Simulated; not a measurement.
# (BP)3(GaN)1 [001] superlattice, started as zinc blende, mode at Γ of 207.0i cm⁻¹, pattern of space group no. 6: energy from the parent against largest atomic shift, fitted and tested on a withheld row

System: (BP)3(GaN)1 [001] superlattice, started as zinc blende, mode at Γ of 207.0i cm⁻¹, pattern of space group no. 6, 3 B, 1 Ga, 1 N and 3 P in the cell. Cell as run: a = 3.195, b = 3.132, c = 9.106 Å, angles 90.0, 90.0, 90.0°, 8 atoms. From the study “(BP)3(GaN)1 [001] superlattice, started as zinc blende: a soft mode frozen in”.

Method: DFT LDA, scalar-relativistic, plane waves, PAW. Settings shared by all rows: cutoff 420 eV, Methfessel-Paxton occupations, smearing width 0.2 eV. Each path keeps the symmetry of its pattern, so a lower phase may lie along a pattern not tried. The starting cell was built on a prototype and not taken from a measurement, so the phase need not exist.

The table, with one value held back:

```tsv
largest atomic shift (Å)	energy from the parent (meV/atom)
0	0.00
0.04	-0.26
0.08	?
0.14	-1.62
0.22	3.06
0.32	41.23
```

**Question.** What energy from the parent should the row at largest atomic shift = 0.08 Å hold? Fit a suitable law to the other rows.

**Law.** Measured from the parent, where it is zero, the energy is expanded in even powers of the amplitude, as for a mode whose two signs are alike. In symbols, E = c2 u² + c4 u⁴ + c6 u⁶, with energy from the parent in meV/atom.

**Fit.** Least squares on 4 rows gives c2 = -167.98, c4 = 4063.97 and c6 = 14731.1.

```tsv
largest atomic shift (Å)	computed	fit	computed − fit
0.04	-0.26	-0.258	-0.002
0.14	-1.62	-1.620	0.000
0.22	3.06	3.060	0.000
0.32	41.23	41.230	0.000
```

The quadratic term is negative, so the parent is unstable along this mode; the fit's minimum lies at u = 0.137 Å, 1.62 meV/atom down.

**Prediction.** At largest atomic shift = 0.08 Å the law predicts -0.905 meV/atom. The computed value is -0.92 meV/atom, 0.015 below the prediction. The row lies between fitted rows, so this is an interpolation.

Wall times in the study that this comes from, which may hold more runs than are used here (LDA, GaB3P3N, 8 atoms, cutoff 420 eV), all on 8 threads of Intel Xeon Platinum 8259CL at 2.50GHz (Skylake/Cascade Lake), shared host:

| run | k-mesh | runs | wall time |
| --- | --- | --- | --- |
| SCF | 6×6×2 | 1 | 1.5 s |
| cell relaxation | 6×6×2 | 1 | 12 s |
| cell relaxation | 12×12×4 | 2 | 27 to 37 s each |
| DFPT phonons | 12×12×4 | 1 | 2.1 min |
| SCF | 12×12×4 | 6 | 5.9 to 7.5 s each |

[Logs are printed without paths, hosts, clocks, repeated set-up lines and the standing remarks that a program may print on its own settings, such as how far it seeks lower states.]

[Hosts, paths, dates, database ids (printed as entryN), source tags and the programs' standing remarks are cut or masked in the printed files.]
